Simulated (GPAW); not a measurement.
# Near-edge structure at the O K edge of Sr2Ti2O5 (Cmmm), part 3 of 4

What does one-electron theory with a core hole give for the O K edge of Sr2Ti2O5 (Cmmm)?

GPAW 26.7.0; X-ray absorption from dipole matrix elements to empty bands, plane-wave PAW LDA.

So far. Step 4 (Spectrum without a core hole, O atom 6): Main maxima below 24 eV (height): 1.4 eV (1.93), 5.4 eV (2.18), 12.6 eV (1.17) and 18.3 eV (0.85). 

### Step 6. Spectrum with XCH, O atom 5

The holes are 6.8 Å apart. In GPAW the data set carries the hole's charge, so charge=0 means a charged cell and charge=-1 a neutral one. The excited electron is kept in the cell, where it fills the lowest empty states and screens the hole. After the field has converged, empty bands are computed with the density fixed and the dipole matrix elements are summed.

xas.py

```python
import numpy as np
from ase import Atoms
from ase.parallel import parprint, paropen
from gpaw import GPAW, PW, FermiDirac, Mixer, MixerDif, setup_paths
from gpaw.test import gen
setup_paths.insert(0, '.')
gen('O', name='fch1s', xcname='LDA', corehole=(1, 0, 1), write_xml=True)
from gpaw.mpi import world
world.barrier()

atoms = Atoms('Sr4Ti4O10',
    cell=[[3.90773, -3.975337, 3.940037],
     [3.90773, 3.975337, 3.940037],
     [-3.90773, 3.975337, 3.940037]],
    scaled_positions=[[0.746496, 0.753504, 0.5],
     [0.246496, 0.753504, 0],
     [0.253504, 0.246496, 0.5],
     [0.753504, 0.246496, 0],
     [0.25, 0.249601, 0.000399],
     [0.75, 0.249601, 0.500399],
     [0.25, 0.750399, 0.499601],
     [0.75, 0.750399, 0.999601],
     [0.25, 0, 0.25],
     [0.75, 0, 0.75],
     [0, 0.274803, 0.725197],
     [0.5, 0.274803, 0.225197],
     [0, 0.725197, 0.274803],
     [0.5, 0.725197, 0.774803],
     [0.5, 0, 0],
     [0, 0, 0.5],
     [0, 0.5, 0],
     [0.5, 0.5, 0.5]],
    pbc=True)
atoms.calc = calc = GPAW(legacy_gpaw=True, mode=PW(500), xc='LDA', setups={8: 'fch1s'},
    kpts={'size': (3, 3, 3), 'gamma': True}, occupations=FermiDirac(0.1),
    charge=-1, mixer=Mixer(0.1, 5, 50), maxiter=150,
    convergence={'density': 0.0001}, txt='scf.txt')
energy = atoms.get_potential_energy() + calc.get_reference_energy()
ef = calc.get_fermi_level()
out = dict(energy=energy, fermi=ef, forces=atoms.get_forces().tolist())
parprint(f'all-electron energy {energy:.4f} eV, Fermi level {ef:.4f} eV')
ev = np.array([[calc.get_eigenvalues(k, s) for k in range(len(calc.get_ibz_k_points()))] for s in range(calc.get_number_of_spins())])
out['homo'], out['lumo'], out['counts'] = ev[ev < ef].max(), ev[ev > ef].min(), sorted(set((ev < ef).sum((0, 2)).tolist()))
out['filled'] = (ev[:, 0] < ef).sum(1).tolist()

from ase.units import Ha
from gpaw.xas import dipole_matrix_elements
nb = int(calc.get_number_of_electrons() / 2) + 168
top, nb = nb, nb + 8 + nb // 12
nscf = calc.fixed_density(kpts={'size': (4, 4, 4), 'gamma': True}, nbands=nb,
    convergence={'bands': top, 'eigenstates': 1e-5}, maxiter=60, txt='nscf.txt')
cell = atoms.cell.array
ops = [cell.T @ U.T @ np.linalg.inv(cell.T) for U in nscf.wfs.kd.symmetry.op_scc]
E = np.arange(-6, 34, 0.1)
fwhm = np.interp(E, [4, 25], [0.9, 3.5])
Y, X, zero, highest = 0, 0, 1e9, 1e9
for spin in range(nscf.get_number_of_spins()):
    wfs = nscf.wfs
    A = dipole_matrix_elements(wfs.setups[8])
    eps = np.zeros((wfs.kd.nibzkpts, nb))
    d = np.zeros((3, A.shape[1], wfs.kd.nibzkpts, nb), complex)
    for kpt in wfs.kpt_u:
        if kpt.s == spin and 8 in kpt.P_ani:
            eps[kpt.k] = kpt.eps_n * Ha
            d[:, :, kpt.k] = (kpt.weight * wfs.nspins / 2) ** 0.5 * np.inner(A, kpt.P_ani[8])
    world.sum(eps)
    world.sum(d)
    T = np.einsum('amkn,bmkn->abkn', d, d.conj()).real
    T = sum(np.einsum('ai,ijkn,bj->abkn', R, T, R) for R in ops) / len(ops)
    empty = eps > ef
    zero, highest = min(zero, eps[empty].min()), min(highest, eps[:, top - 1].min())
    lines = [(eps, T, empty)] if spin == 0 else lines + [(eps, T, empty)]
for eps, T, empty in lines:
    f = np.einsum('aakn->akn', T).reshape(3, -1)
    x = eps.ravel() - zero
    w = np.interp(x, E, fwhm) / 2.35482
    g = np.exp(-0.5 * ((E[:, None] - x) / w) ** 2) / (w * (2 * np.pi) ** 0.5)
    Y = Y + (f * empty.ravel()) @ g.T
    X = X + (f * ~empty.ravel()) @ g.T
out.update(E=E.round(2).tolist(), xas=Y.tolist(), xes=X.tolist(), zero=zero, valid=highest - zero, nk=len(eps), nb=nb)
for i in range(0, len(E), 10):
    parprint(f'{E[i]:7.2f}', *(f'{v:10.3e}' for v in Y[:, i]))
import json
with paropen('out.json', 'w') as f:
    json.dump(out, f)
```

The run is started by

```console
$ OMP_NUM_THREADS=1 mpirun -n 4 gpaw python xas.py
```

Numbers of over 12 decimals in the logs are rounded to 6 here.

What it wrote:

```text
Input parameters:
  charge: -1
  convergence: {density: 0.0001}
  kpts: {gamma: True,
         size: (3, 3, 3)}
  maxiter: 150
  mixer: {backend: pulay,
          beta: 0.1,
          method: separate,
          nmaxold: 5,
          weight: 50}
  mode: {ecut: 500.0,
         name: pw}
  occupations: {fixmagmom: False,
                name: fermi-dirac,
                width: 0.1}
  setups: {8: fch1s}

Initialize ...

[... PAW data sets ...]

Reference energy: -458011.150450  # eV

Spin-paired calculation

[... convergence settings ...]
Symmetries present (total): 4
  [... symmetry matrices ...]

27 k-points: 3 x 3 x 3 Monkhorst-Pack grid
8 k-points in the irreducible part of the Brillouin zone
       k-points in crystal coordinates                weights
   0:     0.00000000    0.00000000    0.00000000          1/27
   1:     0.33333333   -0.33333333   -0.33333333          2/27
   2:     0.33333333    0.00000000   -0.33333333          4/27
   3:     0.33333333    0.00000000    0.00000000          4/27
   4:     0.33333333    0.00000000    0.33333333          8/27
   5:     0.33333333    0.33333333   -0.33333333          2/27
   6:     0.33333333    0.33333333    0.00000000          4/27
   7:     0.33333333    0.33333333    0.33333333          2/27

Wave functions: Plane wave expansion
  Cutoff energy: 500.000 eV
  Number of coefficients (min, max): 6198, 6239
  Pulay-stress correction: 0.000000 eV/Ang^3 (de/decut=0.000000)
  Using FFTW library
  Wavefunction extrapolation:
    Improved wavefunction reuse through dual PAW basis

Occupation numbers: Fermi-Dirac:
  width: 0.1000  # eV

Eigensolver
   Davidson(niter=2)

Densities:
  Coarse grid: 36*36*36 grid
  Fine grid: 72*72*72 grid
  Total Charge: 0.000000

Density mixing:
  Method: separate
  Backend: pulay
  Linear mixing parameter: 0.1
  old densities: 5
  Width of damping distribution: 1.1
  Damping of long wavelength oscillations: 50

[... Hamiltonian set-up ...]
Number of atoms: 18
Number of atomic orbitals: 112
Number of bands in calculation: 94
Number of valence electrons: 149
Bands to converge: occupied

... initialized

Initializing position-dependent things.

Density initialized from atomic densities
Creating initial wave functions:
  94 bands from LCAO basis set

                    Ti

                    O
                        Sr

                    Ti
                   O
           O O    TiO
              Sr        Sr

                  O
         O         O Sr
             O    Ti
                 O

Atomic positions and initial magnetic moments

Positions:
   0 Sr     3.907730    2.015528    7.880074    ( 0.0000,  0.0000,  0.0000)
   1 Sr     3.907730    2.015528    3.940037    ( 0.0000,  0.0000,  0.0000)
   2 Sr     0.000000    1.959809    3.940037    ( 0.0000,  0.0000,  0.0000)
   3 Sr     3.907730   -2.015528    3.940037    ( 0.0000,  0.0000,  0.0000)
   4 Ti     1.950747   -0.000000    1.970018    ( 0.0000,  0.0000,  0.0000)
   5 Ti     1.950747   -0.000000    5.910055    ( 0.0000,  0.0000,  0.0000)
   6 Ti     1.956983    3.975337    5.910055    ( 0.0000,  0.0000,  0.0000)
[...]
15 O     -1.953865    1.987669    1.970018    ( 0.0000,  0.0000,  0.0000)
  16 O      1.953865    1.987669    1.970018    ( 0.0000,  0.0000,  0.0000)
  17 O      1.953865    1.987669    5.910055    ( 0.0000,  0.0000,  0.0000)

Unit cell:
           periodic     x           y           z      points  spacing
  1. axis:    yes    3.907730   -3.975337    3.940037    36     0.1555
  2. axis:    yes    3.907730    3.975337    3.940037    36     0.1548
  3. axis:    yes   -3.907730    3.975337    3.940037    36     0.1541

  Lengths:   6.826240   6.826240   6.826240
  Angles:   69.843502 109.493719  71.233574

Effective grid spacing dv^(1/3) = 0.1738

iter:   1  -182.277199
iter:   2  -171.338598   -0.52  -1.01
iter:   3  -165.464587   -0.80  -1.16
iter:   4  -163.591580   -0.99  -1.33
iter:   5  -163.310540   -1.62  -1.48
iter:   6  -163.037644   -1.79  -1.59
iter:   7  -163.313450   -1.31  -1.77
iter:   8  -162.842935   -2.13  -1.89
iter:   9  -162.844066   -3.18  -2.52
iter:  10  -162.840930c  -4.02  -2.61
iter:  11  -162.839819c  -3.73  -2.72
iter:  12  -162.840451c  -4.48  -2.92
iter:  13  -162.840032c  -4.84  -3.02
iter:  14  -162.839065c  -4.74  -3.10
iter:  15  -162.838967c  -5.64  -3.34
iter:  16  -162.838907c  -5.71  -3.55
iter:  17  -162.838873c  -6.46  -4.25c
iter:  18  -162.838877c  -7.11  -4.35c
iter:  19  -162.838889c  -7.50c -4.42c

Converged after 19 iterations.

Dipole moment: (0.075501, -0.076807, -0.439487) |e|*Ang

Energy contributions relative to reference atoms: (reference = -458011.150450)

Kinetic:       +109.070467
Potential:     -118.305787
External:        +0.000000
XC:            -152.681500
Entropy (-ST):   -0.301288
Local:           -0.771425
SIC:             +0.000000
--------------------------
Free energy:   -162.989533
Extrapolated:  -162.838889

Showing only first 2 kpts
 Kpt  Band  Eigenvalues  Occupancy
  0    72      7.50517    1.99828
  0    73      7.82376    1.95912
  0    74      7.85177    1.94626
  0    75      7.95722    1.85310

  1    72      7.43027    1.99918
  1    73      7.98358    1.81294
  1    74      8.24342    0.83786
[...]
Fermi level: 8.21071

No gap
No difference between direct/indirect transitions

Forces in eV/Ang:
  0 Sr    0.00000   -0.40328    0.51512
  1 Sr    0.00000   -0.40328   -0.51512
  2 Sr    0.00000    0.40328    0.51512
  3 Sr    0.00000    0.40328   -0.51512
  4 Ti    3.33357    0.00000   -0.00000
  5 Ti   -0.35381    0.00000    0.00000
  6 Ti   -3.33357    0.00000   -0.00000
[...]
15 O     0.47665   -0.36016   -0.00000
 16 O    -0.47665   -0.36016   -0.00000
 17 O     0.47665    0.36016   -0.00000
Scalar-relativistic atomic LDA calculation for O (Oxygen, Z=8)
Core hole in 1s state (1s occupation: 1.0)
300 radial gridpoints.
|------------------------------------------------|
|------------------------------------------------|
[... the atom generator's iteration count ...]

Energy contributions:
-------------------------
Kinetic:      +54.046737
XC:            -5.876031
Potential:   -102.458324
-------------------------
Total:        -54.287618

state      eigenvalue         ekin         rmax
-----------------------------------------------
1s^1.0 :   -21.731873    30.611423        0.127
2s^2.0 :    -1.594915     4.066245        0.801
2p^4.0 :    -1.067100     3.825706        0.682
-----------------------------------------------
(units: Bohr and Hartree)

Generating PAW setup
Kinetic energy of the core from tauc = 30.636371
Cutoffs:
rc(s)=1.300
rc(p)=1.130
rc(d)=1.170
rc(vbar)=1.300
rc(comp)=1.260
rc(nct)=1.300

Kinetic energy of the core states: 30.611423
Charge: 1.0
Core electrons: 1.0
Valence electrons: 6.0
Pseudo-core charge: 0.000198
Shape function alpha=6.299
Pseudo-electron charge 5.280306
state    eigenvalue         norm
--------------------------------
2s(2) :    -1.594915     1.065643
*s    :    -0.594915
2p(4) :    -1.067100     0.787205
*p    :    -0.067100
*d    :     0.000000
--------------------------------

Diagonalizing with gridspacing h=0.050

state   all-electron     PAW
-------------------------------
2s:      -1.594915    -1.596334
2p:      -1.067100    -1.073375
*d:                   -0.060686
*f:                   -0.013559
-------------------------------
all-electron energy -458173.9893 eV, Fermi level 8.2107 eV
[...]
31.00  5.516e-05  5.518e-05  7.018e-05
  32.00  6.484e-05  6.392e-05  6.928e-05
  33.00  8.435e-05  6.923e-05  6.503e-05
```

Elapsed: 4.8 min, on 4 MPI ranks of Arm Neoverse V2, shared host; peak memory 0.62 GiB.

The O K spectrum, O atom 5, excited-electron core hole (neutral cell) (energy from the lowest empty level; intensity scaled to a mean of 1 over the first 20 eV; polarised curves are means over the symmetry-equivalent atoms):

| E (eV) | isotropic | ε ∥ x | ε ∥ y | ε ∥ z |
| --- | --- | --- | --- | --- |
| -2.0 | 0.00 | 0.00 | 0.00 | 0.00 |
| -1.0 | 0.00 | 0.00 | 0.01 | 0.00 |
| 0.0 | 0.44 | 0.21 | 0.66 | 0.46 |
| 1.0 | 1.41 | 0.44 | 1.02 | 2.76 |
| 2.0 | 1.26 | 2.91 | 0.47 | 0.40 |
| 3.0 | 1.44 | 1.84 | 1.15 | 1.33 |
| 4.0 | 1.61 | 1.44 | 1.56 | 1.84 |
| 5.0 | 1.60 | 1.13 | 1.81 | 1.86 |
| 6.0 | 0.83 | 0.93 | 0.93 | 0.62 |
| 7.0 | 0.59 | 0.30 | 0.87 | 0.60 |
| 8.0 | 0.79 | 0.13 | 1.18 | 1.07 |
| 9.0 | 0.75 | 0.28 | 0.94 | 1.02 |
| 10.0 | 0.93 | 1.03 | 0.90 | 0.87 |
| 11.0 | 1.55 | 2.67 | 1.12 | 0.85 |
| 12.0 | 1.63 | 3.12 | 0.98 | 0.79 |
| 13.0 | 0.93 | 1.69 | 0.54 | 0.55 |
| 14.0 | 0.44 | 0.79 | 0.27 | 0.28 |
| 15.0 | 0.35 | 0.48 | 0.29 | 0.27 |
| 16.0 | 0.50 | 0.42 | 0.60 | 0.48 |
| 17.0 | 0.75 | 0.47 | 0.97 | 0.80 |
| 18.0 | 0.93 | 0.46 | 1.14 | 1.18 |
| 19.0 | 0.97 | 0.41 | 1.16 | 1.33 |
| 20.0 | 0.86 | 0.37 | 1.06 | 1.14 |
| 21.0 | 0.70 | 0.35 | 0.87 | 0.86 |
| 22.0 | 0.59 | 0.35 | 0.72 | 0.69 |
| 23.0 | 0.54 | 0.34 | 0.64 | 0.63 |
| 24.0 | 0.53 | 0.34 | 0.61 | 0.64 |
| 25.0 | 0.56 | 0.40 | 0.60 | 0.67 |
| 26.0 | 0.62 | 0.53 | 0.62 | 0.72 |
| 27.0 | 0.70 | 0.69 | 0.65 | 0.76 |
| 28.0 | 0.77 | 0.80 | 0.68 | 0.82 |
| 29.0 | 0.82 | 0.84 | 0.70 | 0.92 |
| 30.0 | 0.87 | 0.84 | 0.76 | 1.03 |
| 31.0 | 0.94 | 0.87 | 0.87 | 1.10 |
| 32.0 | 1.04 | 1.02 | 1.00 | 1.09 |

Main maxima below 24 eV (height): 0.8 eV (1.48), 2.6 eV (1.48), 4.6 eV (1.67), 8.2 eV (0.80), 11.6 eV (1.73) and 18.8 eV (0.97). 

The total-energy difference is 534.62 eV. One term is added: -8.83 eV, since the hole is spin-paired here and a spin-polarised one costs that much less in the free atom (computed apart). The photon energy is then 525.79 eV. The functional leaves an error in such absolute values: in the free atom LDA prices this hole 4.1 eV below PBE (computed apart), and PBE is itself good to a few eV.

### Step 7. Spectrum with XCH, O atom 6

The holes are 6.8 Å apart. The excited electron is kept in the cell, where it fills the lowest empty states and screens the hole. After the field has converged, empty bands are computed with the density fixed and the dipole matrix elements are summed.

xas.py: that of step 6 with these lines changed.

```diff
@@ -33,3 +33,3 @@
     pbc=True)
-atoms.calc = calc = GPAW(legacy_gpaw=True, mode=PW(500), xc='LDA', setups={8: 'fch1s'},
+atoms.calc = calc = GPAW(legacy_gpaw=True, mode=PW(500), xc='LDA', setups={10: 'fch1s'},
     kpts={'size': (3, 3, 3), 'gamma': True}, occupations=FermiDirac(0.1),
@@ -58,3 +58,3 @@
     wfs = nscf.wfs
-    A = dipole_matrix_elements(wfs.setups[8])
+    A = dipole_matrix_elements(wfs.setups[10])
     eps = np.zeros((wfs.kd.nibzkpts, nb))
@@ -62,5 +62,5 @@
     for kpt in wfs.kpt_u:
-        if kpt.s == spin and 8 in kpt.P_ani:
+        if kpt.s == spin and 10 in kpt.P_ani:
             eps[kpt.k] = kpt.eps_n * Ha
-            d[:, :, kpt.k] = (kpt.weight * wfs.nspins / 2) ** 0.5 * np.inner(A, kpt.P_ani[8])
+            d[:, :, kpt.k] = (kpt.weight * wfs.nspins / 2) ** 0.5 * np.inner(A, kpt.P_ani[10])
     world.sum(eps)
```

What it wrote:

```text
Input parameters:
  charge: -1
  convergence: {density: 0.0001}
  kpts: {gamma: True,
         size: (3, 3, 3)}
  maxiter: 150
  mixer: {backend: pulay,
          beta: 0.1,
          method: separate,
          nmaxold: 5,
          weight: 50}
  mode: {ecut: 500.0,
         name: pw}
  occupations: {fixmagmom: False,
                name: fermi-dirac,
                width: 0.1}
  setups: {10: fch1s}

Initialize ...

[...]
*p    :    -0.067100
*d    :     0.000000
--------------------------------

Diagonalizing with gridspacing h=0.050

state   all-electron     PAW
-------------------------------
2s:      -1.594915    -1.596334
2p:      -1.067100    -1.073375
*d:                   -0.060686
*f:                   -0.013559
-------------------------------
all-electron energy -458174.0204 eV, Fermi level 8.2217 eV
[...]
32.00  5.362e-05  7.480e-05  7.709e-05
  33.00  4.748e-05  6.709e-05  8.707e-05
[key lines of the parts left out:]
Converged after 21 iterations.
Dipole moment: (-0.400873, -0.000498, -0.000493) |e|*Ang
Free energy:   -163.036519
Fermi level: 8.22171
```

Wall time 4.9 min (4 MPI ranks); peak memory 0.63 GiB; 20 min of CPU time.

The O K spectrum, O atom 6, excited-electron core hole (neutral cell) (energy from the lowest empty level; intensity scaled to a mean of 1 over the first 20 eV; polarised curves are means over the symmetry-equivalent atoms):

| E (eV) | isotropic | ε ∥ x | ε ∥ y | ε ∥ z |
| --- | --- | --- | --- | --- |
| -2.0 | 0.00 | 0.00 | 0.00 | 0.00 |
| -1.0 | 0.00 | 0.01 | 0.00 | 0.00 |
| 0.0 | 0.59 | 1.24 | 0.45 | 0.09 |
| 1.0 | 1.58 | 2.40 | 2.07 | 0.28 |
| 2.0 | 0.46 | 0.54 | 0.29 | 0.55 |
| 3.0 | 1.25 | 1.09 | 0.35 | 2.31 |
| 4.0 | 2.20 | 1.71 | 1.80 | 3.09 |
| 5.0 | 1.83 | 1.37 | 1.89 | 2.21 |
| 6.0 | 1.17 | 1.45 | 1.71 | 0.36 |
| 7.0 | 0.47 | 0.56 | 0.71 | 0.15 |
| 8.0 | 0.51 | 0.41 | 0.70 | 0.40 |
| 9.0 | 0.73 | 0.57 | 0.76 | 0.86 |
| 10.0 | 1.18 | 0.72 | 0.86 | 1.96 |
| 11.0 | 1.27 | 0.80 | 0.87 | 2.15 |
| 12.0 | 1.11 | 1.00 | 0.85 | 1.49 |
| 13.0 | 0.87 | 0.84 | 0.69 | 1.08 |
| 14.0 | 0.59 | 0.50 | 0.53 | 0.73 |
| 15.0 | 0.57 | 0.40 | 0.67 | 0.65 |
| 16.0 | 0.75 | 0.52 | 1.04 | 0.67 |
| 17.0 | 0.90 | 0.78 | 1.21 | 0.70 |
| 18.0 | 0.91 | 1.06 | 1.00 | 0.66 |
| 19.0 | 0.84 | 1.21 | 0.80 | 0.52 |
| 20.0 | 0.72 | 1.07 | 0.71 | 0.39 |
| 21.0 | 0.60 | 0.83 | 0.64 | 0.34 |
| 22.0 | 0.55 | 0.73 | 0.58 | 0.34 |
| 23.0 | 0.55 | 0.76 | 0.54 | 0.36 |
| 24.0 | 0.59 | 0.82 | 0.56 | 0.41 |
| 25.0 | 0.66 | 0.88 | 0.61 | 0.49 |
| 26.0 | 0.74 | 0.92 | 0.68 | 0.61 |
| 27.0 | 0.81 | 0.92 | 0.75 | 0.75 |
| 28.0 | 0.86 | 0.89 | 0.82 | 0.86 |
| 29.0 | 0.90 | 0.87 | 0.92 | 0.92 |
| 30.0 | 0.97 | 0.88 | 1.05 | 0.97 |
| 31.0 | 1.04 | 0.89 | 1.16 | 1.06 |
| 32.0 | 1.07 | 0.84 | 1.17 | 1.21 |

Main maxima below 24 eV (height): 0.9 eV (1.62), 4.3 eV (2.38), 10.6 eV (1.31) and 17.6 eV (0.92). 

The total-energy difference is 534.59 eV. With the free-atom term of -8.83 eV for this edge, the photon energy is 525.76 eV.

(Continued in part 4 of 4.)

[Banner, clock and machine lines of the logs are left out without a mark of their own.]

[Logs are printed without paths, hosts, clocks, repeated set-up lines and the standing remarks that a program may print on its own settings, such as how far it seeks lower states.]

[Hosts, paths, dates, database ids (printed as entryN), source tags and the programs' standing remarks are cut or masked in the printed files.]

[Lists of maxima count a maximum above −3 eV only where it reaches 4 % of the highest in the window and stands out from its surroundings by 2 % of it (1.5 % where it reaches 55 %); shoulders and weaker maxima are passed over, and of the rest the first, up to two pre-edge ones and the few strongest are named.]
